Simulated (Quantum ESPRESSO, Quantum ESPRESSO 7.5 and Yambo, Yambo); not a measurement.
# AlN (honeycomb monolayer): G0W0 with Yambo, start to end

Wanted: ground state, empty states, screening and self-energy for AlN (honeycomb monolayer).

Method: PBE and many-body steps on it, plane waves, in Quantum ESPRESSO 7.5 and Yambo 5.3.0.

## Step 1: Starting point

The cell holds 2 atoms: 1 Al and 1 N. Cell: a = 3.127 Å, b = 3.127 Å, c = 14.000 Å, α = 90.0°, β = 90.0°, γ = 120.0°. Vacuum lies along c.

The structure was relaxed with PBE. The runs that relaxed it are not among those shown.

## Step 2: Ground state

This step: Quantum ESPRESSO 7.5; DFT, PBE, plane waves, norm-conserving pseudopotentials.

The ground-state density comes first.

The input, pw.in:

```
&control
  calculation = 'scf'
  prefix = 'x'
  outdir = 'o'
  pseudo_dir = 'pseudo'
/
&system
  ibrav = 0
  nat = 2
  ntyp = 2
  ecutwfc = 72.0
  nbnd = 9
  force_symmorphic = .true.
/
&electrons
  conv_thr = 1e-10
  electron_maxstep = 80
  mixing_beta = 0.5
/
ATOMIC_SPECIES
  Al 26.982 Al.upf
  N 14.007 N.upf
CELL_PARAMETERS angstrom
  3.1273653039 0.0000000000 0.0000000000
  -1.5636826520 2.7083778001 0.0000000000
  0.0000000000 0.0000000000 14.0000000000
ATOMIC_POSITIONS crystal
  Al 0.3333333333 0.6666666667 0.5000000000
  N 0.6666666667 0.3333333333 0.5000000000
K_POINTS automatic
  12 12 1 0 0 0
```

On the command line:

```console
> OMP_NUM_THREADS=1 mpirun -n 8 pw.x -nk 8 -in pw.in > pw.out
```

The program printed:

```text
Program PWSCF v.7.5 starts

     This program is part of the open-source Quantum ESPRESSO suite
     for quantum simulation of materials; please cite
         "P. Giannozzi et al., J. Phys.:Condens. Matter 21 395502 (2009);
         "P. Giannozzi et al., J. Phys.:Condens. Matter 29 465901 (2017);
         "P. Giannozzi et al., J. Chem. Phys. 152 154105 (2020);
     in publications or presentations arising from this work. More details at
     Message from routine setup:
     using ibrav=0 with symmetry is DISCOURAGED, use correct ibrav instead

     G-vector sticks info

     bravais-lattice index     =            0
     lattice parameter (alat)  =       5.9099  a.u.
     unit-cell volume          =     800.2257 (a.u.)^3
     number of atoms/cell      =            2
     number of atomic types    =            2
     number of electrons       =         8.00
     number of Kohn-Sham states=            9
     kinetic-energy cutoff     =      72.0000  Ry
     charge density cutoff     =     288.0000  Ry
     scf convergence threshold =      1.0E-10
     mixing beta               =       0.5000
     number of iterations used =            8  plain     mixing
     Exchange-correlation= PBE
                           (   1   4   3   4   0   0   0)

     celldm(1)=   5.909864  celldm(2)=   0.000000  celldm(3)=   0.000000
     celldm(4)=   0.000000  celldm(5)=   0.000000  celldm(6)=   0.000000

     crystal axes: (cart. coord. in units of alat)
               a(1) = (   1.000000   0.000000   0.000000 )
               a(2) = (  -0.500000   0.866025   0.000000 )
               a(3) = (   0.000000   0.000000   4.476612 )

     reciprocal axes: (cart. coord. in units 2 pi/alat)
               b(1) = (  1.000000  0.577350 -0.000000 )
               b(2) = (  0.000000  1.154701  0.000000 )
               b(3) = (  0.000000 -0.000000  0.223383 )
     Pseudo is Norm-conserving + core correction, Zval =  3.0
     Generated using ONCVPSP code by D. R. Hamann
     Using radial grid of 1876 points,  6 beta functions with:
     Pseudo is Norm-conserving + core correction, Zval =  5.0
     Generated using ONCVPSP code by D. R. Hamann
     Using radial grid of 1058 points,  4 beta functions with:
     Al                3.00    26.98200     Al( 1.00)
     N                 5.00    14.00700     N ( 1.00)

     12 Sym. Ops. (no inversion) found

   Cartesian axes

     site n.     atom                  positions (alat units)
         1        Al     tau(   1) = (  -0.0000000   0.5773503   2.2383058  )
         2        N      tau(   2) = (   0.5000000   0.2886751   2.2383058  )

     number of k points=    19
                       cart. coord. in units 2pi/alat
        k(    1) = (   0.0000000   0.0000000   0.0000000), wk =   0.0138889
        k(    2) = (   0.0000000   0.0962250   0.0000000), wk =   0.0833333
        k(    3) = (   0.0000000   0.1924501   0.0000000), wk =   0.0833333
        k(    4) = (   0.0000000   0.2886751   0.0000000), wk =   0.0833333
        k(    5) = (   0.0000000   0.3849002   0.0000000), wk =   0.0833333
        k(    6) = (   0.0000000   0.4811252   0.0000000), wk =   0.0833333
        k(    7) = (   0.0000000  -0.5773503   0.0000000), wk =   0.0416667
        k(    8) = (   0.0833333   0.1443376   0.0000000), wk =   0.0833333
        k(    9) = (   0.0833333   0.2405626   0.0000000), wk =   0.1666667
        k(   10) = (   0.0833333   0.3367877   0.0000000), wk =   0.1666667
     [... 7 further rows ...]
        k(   18) = (   0.2500000   0.5292377   0.0000000), wk =   0.1666667
        k(   19) = (   0.3333333   0.5773503   0.0000000), wk =   0.0277778

     Dense  grid:    65915 G-vectors     FFT dimensions: (  32,  32, 144)

     Initial potential from superposition of free atoms

     starting charge       7.9975, renormalised to       8.0000
     Starting wfcs are    8 randomized atomic wfcs +    1 random wfcs

     per-process dynamical memory:    41.4 Mb

     Self-consistent Calculation

     iteration #  1     ecut=    72.00 Ry     beta= 0.50

     total energy              =     -25.20342789 Ry
     estimated scf accuracy    <       0.97482769 Ry

     iteration #  2     ecut=    72.00 Ry     beta= 0.50

     total energy              =     -25.47209298 Ry
     estimated scf accuracy    <       0.23333983 Ry

     iteration #  3     ecut=    72.00 Ry     beta= 0.50

     total energy              =     -25.50980219 Ry
     estimated scf accuracy    <       0.01020195 Ry

     iteration #  4     ecut=    72.00 Ry     beta= 0.50

     total energy              =     -25.51192292 Ry
     estimated scf accuracy    <       0.00661468 Ry

     iteration #  5     ecut=    72.00 Ry     beta= 0.50

     total energy              =     -25.51181436 Ry
     estimated scf accuracy    <       0.00064773 Ry

     iteration #  6     ecut=    72.00 Ry     beta= 0.50

     total energy              =     -25.51199072 Ry
     estimated scf accuracy    <       0.00017928 Ry

     iteration #  7     ecut=    72.00 Ry     beta= 0.50

     total energy              =     -25.51202021 Ry
     estimated scf accuracy    <       0.00000103 Ry

     iteration #  8     ecut=    72.00 Ry     beta= 0.50

     total energy              =     -25.51202152 Ry
     estimated scf accuracy    <       0.00000099 Ry

     iteration #  9     ecut=    72.00 Ry     beta= 0.50

     total energy              =     -25.51202146 Ry
     estimated scf accuracy    <       0.00000022 Ry

     iteration # 10     ecut=    72.00 Ry     beta= 0.50

     total energy              =     -25.51202153 Ry
     estimated scf accuracy    <       0.00000003 Ry

     iteration # 11     ecut=    72.00 Ry     beta= 0.50

     total energy              =     -25.51202153 Ry
     estimated scf accuracy    <          5.2E-09 Ry

     iteration # 12     ecut=    72.00 Ry     beta= 0.50

     total energy              =     -25.51202153 Ry
     estimated scf accuracy    <          1.7E-10 Ry

     iteration # 13     ecut=    72.00 Ry     beta= 0.50

     total energy              =     -25.51202153 Ry
     estimated scf accuracy    <          1.0E-10 Ry

     iteration # 14     ecut=    72.00 Ry     beta= 0.50

     End of self-consistent calculation

          k = 0.0000 0.0000 0.0000 (  8153 PWs)   bands (ev):

   -16.7951  -5.3909  -3.8423  -3.8423  -0.2263   1.8482   2.2438   3.9979
     4.2945

          k = 0.0000 0.0962 0.0000 (  8173 PWs)   bands (ev):

   -16.7209  -5.2957  -4.2255  -3.8986   0.0341   1.9525   2.4088   4.1933
     4.3559

          k = 0.0000 0.1925 0.0000 (  8202 PWs)   bands (ev):

   -16.5084  -5.1071  -5.0189  -4.0466   0.6303   2.2374   2.8744   4.5086
     4.7082

          k = 0.0000 0.2887 0.0000 (  8228 PWs)   bands (ev):

     [... further k-points ...]

     highest occupied, lowest unoccupied level (ev):    -3.1324   -0.2263

!    total energy              =     -25.51202153 Ry
     estimated scf accuracy    <          1.1E-13 Ry

     The total energy is the sum of the following terms:
     one-electron contribution =     -91.83503554 Ry
     hartree contribution      =      48.12730775 Ry
     xc contribution           =      -8.35592409 Ry
     ewald contribution        =      26.55163035 Ry

     convergence has been achieved in  14 iterations

     XML data file, charge density, pseudopotentials, collected wavefunctions

=------------------------------------------------------------------------------=
   JOB DONE.
=------------------------------------------------------------------------------=
```

Run time: 7.1 s. Hardware: 8 MPI ranks of Intel Xeon 6975P-C (Granite Rapids), shared host; peak memory 0.68 GiB; 53 s of CPU time.

Numbers from this step:

* total energy: -347.1087 eV
* gap: 2.906 eV
* k of the valence top: 0.3333, 0.3333, 0
* k of the conduction bottom: 0, 0, 0
* least direct gap: 3.616 eV

The gap is indirect, with the least direct gap 0.71 eV higher.

## Step 3: Bands along the symmetry lines

The cheap functional maps the bands first; the places of the edges decide which points the dearer methods must see.

The input, pw.in:

```
&control
  calculation = 'bands'
  prefix = 'x'
  outdir = 'o'
  pseudo_dir = 'pseudo'
/
&system
  ibrav = 0
  nat = 2
  ntyp = 2
  ecutwfc = 72.0
  nbnd = 10
  force_symmorphic = .true.
/
&electrons
  conv_thr = 1e-9
  electron_maxstep = 80
  diago_full_acc = .true.
  diago_thr_init = 5e-6
/
ATOMIC_SPECIES
  Al 26.982 Al.upf
  N 14.007 N.upf
CELL_PARAMETERS angstrom
  3.1273653039 0.0000000000 0.0000000000
  -1.5636826520 2.7083778001 0.0000000000
  0.0000000000 0.0000000000 14.0000000000
ATOMIC_POSITIONS crystal
  Al 0.3333333333 0.6666666667 0.5000000000
  N 0.6666666667 0.3333333333 0.5000000000
K_POINTS crystal
  25
  0.00000000 0.00000000 0.00000000 1
  0.06250000 0.00000000 0.00000000 1
  0.12500000 0.00000000 0.00000000 1
  0.18750000 0.00000000 0.00000000 1
  0.25000000 0.00000000 0.00000000 1
  0.31250000 0.00000000 0.00000000 1
  0.37500000 0.00000000 0.00000000 1
  0.43750000 0.00000000 0.00000000 1
  0.50000000 0.00000000 0.00000000 1
  0.47916667 0.04166667 0.00000000 1
  0.45833333 0.08333333 0.00000000 1
  0.43750000 0.12500000 0.00000000 1
  0.41666666 0.16666666 0.00000000 1
  0.39583333 0.20833333 0.00000000 1
  0.37500000 0.25000000 0.00000000 1
  0.35416666 0.29166666 0.00000000 1
  0.33333333 0.33333333 0.00000000 1
  0.29166666 0.29166666 0.00000000 1
  0.25000000 0.25000000 0.00000000 1
  0.20833333 0.20833333 0.00000000 1
  0.16666666 0.16666666 0.00000000 1
  0.12500000 0.12500000 0.00000000 1
  0.08333333 0.08333333 0.00000000 1
  0.04166667 0.04166667 0.00000000 1
  0.00000000 0.00000000 0.00000000 1
```

The program printed:

```text
[banner, memory and clock lines left out]
Program PWSCF v.7.5 starts

     Atomic positions and unit cell read from directory:
     o/x.save/

     Message from routine setup:
     using ibrav=0 with symmetry is DISCOURAGED, use correct ibrav instead

     G-vector sticks info

     bravais-lattice index     =            0
     lattice parameter (alat)  =       5.9099  a.u.
     unit-cell volume          =     800.2257 (a.u.)^3
     number of atoms/cell      =            2
     number of atomic types    =            2
     number of electrons       =         8.00
     number of Kohn-Sham states=           10
     kinetic-energy cutoff     =      72.0000  Ry
     charge density cutoff     =     288.0000  Ry
     Exchange-correlation= PBE
                           (   1   4   3   4   0   0   0)

     celldm(1)=   5.909864  celldm(2)=   0.000000  celldm(3)=   0.000000
     celldm(4)=   0.000000  celldm(5)=   0.000000  celldm(6)=   0.000000

     crystal axes: (cart. coord. in units of alat)
               a(1) = (   1.000000   0.000000   0.000000 )
               a(2) = (  -0.500000   0.866025   0.000000 )
               a(3) = (   0.000000   0.000000   4.476612 )

     reciprocal axes: (cart. coord. in units 2 pi/alat)
               b(1) = (  1.000000  0.577350 -0.000000 )
               b(2) = (  0.000000  1.154701  0.000000 )
               b(3) = (  0.000000 -0.000000  0.223383 )
     Pseudo is Norm-conserving + core correction, Zval =  3.0
     Generated using ONCVPSP code by D. R. Hamann
     Using radial grid of 1876 points,  6 beta functions with:
     Pseudo is Norm-conserving + core correction, Zval =  5.0
     Generated using ONCVPSP code by D. R. Hamann
     Using radial grid of 1058 points,  4 beta functions with:
     Al                3.00    26.98200     Al( 1.00)
     N                 5.00    14.00700     N ( 1.00)

     12 Sym. Ops. (no inversion) found

   Cartesian axes

     site n.     atom                  positions (alat units)
         1        Al     tau(   1) = (  -0.0000000   0.5773503   2.2383058  )
         2        N      tau(   2) = (   0.5000000   0.2886751   2.2383058  )

     number of k points=    25
                       cart. coord. in units 2pi/alat
        k(    1) = (   0.0000000   0.0000000   0.0000000), wk =   0.0800000
        k(    2) = (   0.0625000   0.0360844   0.0000000), wk =   0.0800000
        k(    3) = (   0.1250000   0.0721688   0.0000000), wk =   0.0800000
[...]
[... 13 further rows ...]
        k(   24) = (   0.0416667   0.0721688   0.0000000), wk =   0.0800000
        k(   25) = (   0.0000000   0.0000000   0.0000000), wk =   0.0800000

     Dense  grid:    65915 G-vectors     FFT dimensions: (  32,  32, 144)

     The potential is recalculated from file :
     o/x.save/charge-density

     Starting wfcs are    8 randomized atomic wfcs +    2 random wfcs

     Band Structure Calculation

     End of band structure calculation

          k = 0.0000 0.0000 0.0000 (  8153 PWs)   bands (ev):

   -16.7951  -5.3909  -3.8423  -3.8423  -0.2263   1.8482   2.2438   3.9979
     4.2945   7.0145

          k = 0.0625 0.0361 0.0000 (  8169 PWs)   bands (ev):

   -16.7531  -5.3372  -4.0659  -3.8745  -0.0737   1.9073   2.3374   4.1092
     4.3297   7.0915

          k = 0.1250 0.0722 0.0000 (  8204 PWs)   bands (ev):

   -16.6304  -5.1788  -4.6305  -3.9639   0.3061   2.0768   2.6075   4.4211
     4.4250   7.1862

[...]
k = 0.0417 0.0722 0.0000 (  8190 PWs)   bands (ev):

   -16.7393  -5.3194  -4.1341  -3.8867  -0.0264   1.9268   2.3681   4.1456
     4.3411   7.1146

          k = 0.0000 0.0000 0.0000 (  8153 PWs)   bands (ev):

   -16.7951  -5.3909  -3.8423  -3.8423  -0.2263   1.8482   2.2438   3.9979
     4.2945   7.0145

     XML data file, pseudopotentials, collected wavefunctions
```

Wall time 4.1 s (8 MPI ranks); peak memory 0.57 GiB.

This step gave:

- gap: 2.906 eV
- k of the valence top: 0.3333, 0.3333, 0
- k of the conduction bottom: 0, 0, 0
- least direct gap: 3.616 eV

The gap is 2.906 eV, as in the run before at this level.

Electronic bands along the path, in eV, zero at the top of the highest filled band; v1 is the highest filled band, c1 the lowest empty one:

```tsv
point	v4	v3	v2	v1	c1	c2	c3	c4
Γ	-13.66	-2.26	-0.71	-0.71	2.91	4.98	5.38	7.13
halfway	-13.06	-2.99	-1.46	-1.10	4.51	5.71	6.72	7.83
M	-12.28	-4.83	-1.45	-0.29	5.31	6.14	8.31	9.56
halfway	-12.20	-4.54	-2.35	-0.17	5.60	7.13	8.56	9.26
K	-12.09	-3.83	-3.61	0.00	6.01	8.08	8.31	9.15
halfway	-12.89	-3.25	-1.53	-1.22	4.99	5.84	7.17	8.02
Γ	-13.66	-2.26	-0.71	-0.71	2.91	4.98	5.38	7.13
```

The electronic bands as a text plot (rows in eV, shown from -8.0 to 7.4 only):

```
    7.1 |++++        ++            +          +++   +++      ++++
    6.5 |      ++++++         +++++                    +++
    5.8 |    ++   ++++++++++++     +++++++++++++++++++++++++++++
    5.2 |+++++++++   ++   +++++++++                 +++   +++++++
    4.5 |         +++                                  +++
    3.9 |      +++                                        +++
    3.2 | +++++                                              +++
    2.6 |+                                                      +
    2.0 |
    1.3 |
    0.7 |
    0.0 |                     ****************
   -0.6 |******        *******                ******      *******
   -1.3 | **********************                    ******   ***
   -1.9 | ********              ***              ***   *********
   -2.5 |*     ***                 ***        ***      ***      *
   -3.2 |         ***                 ***  ***      ***
   -3.8 |            **                *************
   -4.5 |              *****    *******
   -5.1 |                   ****
   -5.8 |
   -6.4 |
   -7.0 |
   -7.7 |
         Γ                   M           K                      Γ
```

## Step 4: Empty states on the mesh, 6×6×1 mesh, 59 bands

The sums over transitions need many empty states on a uniform mesh; this step solves for them.

The input, pw.in:

```
&control
  calculation = 'nscf'
  prefix = 'x'
  outdir = 'o'
  pseudo_dir = 'pseudo'
/
&system
  ibrav = 0
  nat = 2
  ntyp = 2
  ecutwfc = 72.0
  nbnd = 59
  force_symmorphic = .true.
/
&electrons
  conv_thr = 1e-9
  electron_maxstep = 80
  diago_full_acc = .true.
  diago_thr_init = 5e-6
/
ATOMIC_SPECIES
  Al 26.982 Al.upf
  N 14.007 N.upf
CELL_PARAMETERS angstrom
  3.1273653039 0.0000000000 0.0000000000
  -1.5636826520 2.7083778001 0.0000000000
  0.0000000000 0.0000000000 14.0000000000
ATOMIC_POSITIONS crystal
  Al 0.3333333333 0.6666666667 0.5000000000
  N 0.6666666667 0.3333333333 0.5000000000
K_POINTS automatic
  6 6 1 0 0 0
```

On the command line:

```console
> OMP_NUM_THREADS=1 mpirun -n 8 pw.x -nk 4 -in pw.in > pw.out
```

The program printed:

```text
[banner, memory and clock lines left out]
Program PWSCF v.7.5 starts

     Atomic positions and unit cell read from directory:
     o/x.save/

     Message from routine setup:
     using ibrav=0 with symmetry is DISCOURAGED, use correct ibrav instead

     bravais-lattice index     =            0
     lattice parameter (alat)  =       5.9099  a.u.
     unit-cell volume          =     800.2257 (a.u.)^3
     number of atoms/cell      =            2
     number of atomic types    =            2
     number of electrons       =         8.00
     number of Kohn-Sham states=           59
     kinetic-energy cutoff     =      72.0000  Ry
     charge density cutoff     =     288.0000  Ry
     Exchange-correlation= PBE
                           (   1   4   3   4   0   0   0)

     celldm(1)=   5.909864  celldm(2)=   0.000000  celldm(3)=   0.000000
     celldm(4)=   0.000000  celldm(5)=   0.000000  celldm(6)=   0.000000

     crystal axes: (cart. coord. in units of alat)
               a(1) = (   1.000000   0.000000   0.000000 )
               a(2) = (  -0.500000   0.866025   0.000000 )
               a(3) = (   0.000000   0.000000   4.476612 )

     reciprocal axes: (cart. coord. in units 2 pi/alat)
               b(1) = (  1.000000  0.577350 -0.000000 )
               b(2) = (  0.000000  1.154701  0.000000 )
               b(3) = (  0.000000 -0.000000  0.223383 )
     Pseudo is Norm-conserving + core correction, Zval =  3.0
     Generated using ONCVPSP code by D. R. Hamann
     Using radial grid of 1876 points,  6 beta functions with:
     Pseudo is Norm-conserving + core correction, Zval =  5.0
     Generated using ONCVPSP code by D. R. Hamann
     Using radial grid of 1058 points,  4 beta functions with:
     Al                3.00    26.98200     Al( 1.00)
     N                 5.00    14.00700     N ( 1.00)

     12 Sym. Ops. (no inversion) found

   Cartesian axes

     site n.     atom                  positions (alat units)
         1        Al     tau(   1) = (  -0.0000000   0.5773503   2.2383058  )
         2        N      tau(   2) = (   0.5000000   0.2886751   2.2383058  )

     number of k points=     7
                       cart. coord. in units 2pi/alat
        k(    1) = (   0.0000000   0.0000000   0.0000000), wk =   0.0555556
        k(    2) = (   0.0000000   0.1924501   0.0000000), wk =   0.3333333
        k(    3) = (   0.0000000   0.3849002   0.0000000), wk =   0.3333333
        k(    4) = (   0.0000000  -0.5773503   0.0000000), wk =   0.1666667
        k(    5) = (   0.1666667   0.2886751   0.0000000), wk =   0.3333333
        k(    6) = (   0.1666667   0.4811252   0.0000000), wk =   0.6666667
        k(    7) = (   0.3333333   0.5773503   0.0000000), wk =   0.1111111

     Dense  grid:    65915 G-vectors     FFT dimensions: (  32,  32, 144)

     The potential is recalculated from file :
     o/x.save/charge-density

     Starting wfcs are    8 randomized atomic wfcs +   51 random wfcs

     Band Structure Calculation

     End of band structure calculation

          k = 0.0000 0.0000 0.0000 (  8153 PWs)   bands (ev):

   -16.7951  -5.3909  -3.8423  -3.8423  -0.2263   1.8482   2.2438   3.9979
     4.2945   7.0144   7.3737   8.8420   8.8420  11.0821  11.7507  14.2870
    14.9123  14.9123  17.3949  18.2180  18.4879  18.4879  19.2407  20.4652
[...]
28.7619  29.3086  30.6693

          k = 0.0000 0.1925 0.0000 (  8202 PWs)   bands (ev):

[...]
30.2253  30.4736  30.6466

          k = 0.0000 0.3849 0.0000 (  8248 PWs)   bands (ev):

[...]
25.6481  25.8068  27.0070  27.0496  27.1946  27.3314  27.9392  28.2206
    29.0044  30.4854  30.5695  31.0443  32.0271  32.0919  32.2263  32.3362
    32.9731  33.1017  33.1783

          k = 0.0000-0.5774 0.0000 (  8278 PWs)   bands (ev):

     [... further k-points ...]

     highest occupied, lowest unoccupied level (ev):    -3.1324   -0.2263

     XML data file, pseudopotentials, collected wavefunctions
```

It took 3.9 s on 8 MPI ranks; peak memory 0.61 GiB.

Numbers from this step:

```yaml
gap: 2.906 eV
k_of_the_valence_top: 0.3333, 0.3333, 0
k_of_the_conduction_bottom: 0, 0, 0
least_direct_gap: 3.616 eV
k_points_computed: 7
lowest_point_of_the_top_converged_band_above_the_valence_top: 33.78 eV
```

On this mesh the gap is 2.906 eV.

(Part 1 of 2 ends here.)

[Paths, hosts, dates, memory and timing lines, banners, echoed tables and standing remarks are left out of the program output.]

[Logs are printed without paths, hosts, clocks, repeated set-up lines and the standing remarks that a program may print on its own settings, such as how far it seeks lower states.]

[Runs of the session that timed out or met a known fault of the program may be left out.]

[Hosts, paths, dates, database ids (printed as entryN), source tags and the programs' standing remarks are cut or masked in the printed files.]
